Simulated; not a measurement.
Computed results, one entry a study.

```
Simulated STM of Pd(100)-(2x1)-Br, hollow site
1.0
     5.50129    0.00000    0.00000
     0.00000    2.75065    0.00000
     0.00000    0.00000   24.62201
Pd Br
8 1
Direct
  0.25000 0.50000 0.34522
  0.75000 0.50000 0.34522
  0.00000 0.00000 0.42421
  0.50000 0.00000 0.42421
  0.25000 0.50000 0.50489
  0.75000 0.50000 0.50648
  0.99635 0.00000 0.58761
  0.50365 0.00000 0.58761
  0.25000 0.50000 0.66928
# method: plane-wave DFT, PBE, built-in PAW; Tersoff-Hamann images (and 2 further levels or steps)
# program: unnamed code
# settings of one run: cutoff 420 eV, 12×22×1 k-mesh, Fermi-Dirac occupations, smearing width 0.05 eV, surface Pd(100)-(2x1)-Br, hollow site, biases (-0.3, -1, -2, 0.3, 1, 2) V, heights (3, 5) Å, PAW set soft 2
# cost: 4 runs, 2 min in all on 4 threads of AMD EPYC 9R45 (Zen 5), shared host (the runs of this entry)
# notes: This run has no spin polarisation although its electron count is odd. The program’s warnings: xc potential rough in thin density. The in-plane cell was held at the value typed in, not relaxed. Spin-orbit coupling is left out, which matters for the bands of elements this heavy.
# work function: 5.01 eV
# filled states, sample bias -0.3 V, setpoint the mean density at 3 Å: corrugation 1.6 Å, highest over Br
# filled states, sample bias -0.3 V, setpoint the mean density at 5 Å: corrugation 0.55 Å, highest over Br
# filled states, sample bias -1 V, setpoint the mean density at 3 Å: corrugation 1.3 Å, highest over Br
# filled states, sample bias -1 V, setpoint the mean density at 5 Å: corrugation 0.53 Å, highest over Br
# filled states, sample bias -2 V, setpoint the mean density at 3 Å: corrugation 1.3 Å, highest over Br
# filled states, sample bias -2 V, setpoint the mean density at 5 Å: corrugation 0.55 Å, highest over Br
# empty states, sample bias +0.3 V, setpoint the mean density at 3 Å: corrugation 1.5 Å, highest over Br
# empty states, sample bias +0.3 V, setpoint the mean density at 5 Å: corrugation 0.56 Å, highest over Br
# empty states, sample bias +1 V, setpoint the mean density at 3 Å: corrugation 1.4 Å, highest over Br
# empty states, sample bias +1 V, setpoint the mean density at 5 Å: corrugation 0.55 Å, highest over Br
# empty states, sample bias +2 V, setpoint the mean density at 3 Å: corrugation 1.2 Å, highest over Br
# empty states, sample bias +2 V, setpoint the mean density at 5 Å: corrugation 0.53 Å, highest over Br
```

[Logs are printed without paths, hosts, clocks, repeated set-up lines and the standing remarks that a program may print on its own settings, such as how far it seeks lower states.]

[Hosts, paths, dates, database ids (printed as entryN), source tags and the programs' standing remarks are cut or masked in the printed files.]
